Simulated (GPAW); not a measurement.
## Rh chain with one Zn atom in line: current against bias, fitted and tested on a withheld row

System: Rh chain with one Zn atom in line, 16 Rh and 1 Zn in the cell. Cell as run: a = 9.000, b = 9.000, c = 39.287 Å, angles 90.0, 90.0, 90.0°, 17 atoms. From the study “Geometry or basis: what sets the conductance of a Rh chain with one Zn atom in line”.

Method: GPAW LCAO, PAW setups; relaxation of the junction within the symmetry of its start, lead ends held; GPAW LCAO, PAW setups; Landauer transmission from Green's functions with principal layers (ASE), zero bias (GPAW 26.7.0). Settings shared by all rows: DZP basis, PBE, grid spacing 0.2 Å, smearing width 0.1 eV, energies (-2, 2, 0.025) eV, broadening 0.0001 eV, 1×1×2 SCF mesh, 10 k-points along the leads, period 11.5 Å, temperature 300 K. The leads kept an estimated spacing and the cell its length, so the junction may be under some tension or compression. The geometry comes from the orbital basis, which tends to overbind, and kept the symmetry of the start, so a structure of lower symmetry may lie lower. The run had no spin polarisation, so a magnetic state, which chains and small molecules with open shells often have, wasn't tested. The currents use the zero-bias T(E) throughout, which holds only while the bias is small against the distance to the nearest feature.

Current through one cell, from the zero-bias transmission. not self-consistent under bias; the bias window is split evenly.

Computed values, one withheld:

```csv
bias (V),current (μA)
0.1,10.6
0.2,21.1
0.5,52.2
1,101.0
1.5,?
2,185.3
```

**Question.** What current should the row at bias = 1.5 V hold? Fit a suitable law to the other rows.

**Law.** With a transmission fixed at zero bias and a window split evenly, the current is odd in the bias: the first term is the conductance and the next ones follow the change of the transmission across the window. In symbols, I = c1 V + c3 V³ + c5 V⁵, with current in μA.

**Fit.** Least squares on 5 rows gives c1 = 105.686, c3 = -5.1642 and c5 = 0.47631.

```csv
bias (V),computed,fit,computed − fit
0.1,10.6,10.56,0.04
0.2,21.1,21.10,0.00
0.5,52.2,52.21,-0.01
1,101.0,101.00,0.00
2,185.3,185.30,0.00
```

In this fit the linear term is a conductance of 1.36 G₀ (G₀ = 77.48 μS).

**Prediction.** At bias = 1.5 V the law predicts 144.72 μA. The computed value is 145.8 μA, 1.08 above the prediction (0.7 % of it). The row lies between fitted rows, so this is an interpolation. The miss is 62 times the rms residual of the fit, 0.02.

Run time: 4.7 min on 1 thread of Arm Neoverse V1, shared host (GPAW, transmission, PBE, LCAO, ZnRh16, 17 atoms, k-mesh 1×1×2, basis dzp, transverse mesh 1×1).

[Logs are printed without paths, hosts, clocks, repeated set-up lines and the standing remarks that a program may print on its own settings, such as how far it seeks lower states.]

[Hosts, paths, dates, database ids (printed as entryN), source tags and the programs' standing remarks are cut or masked in the printed files.]
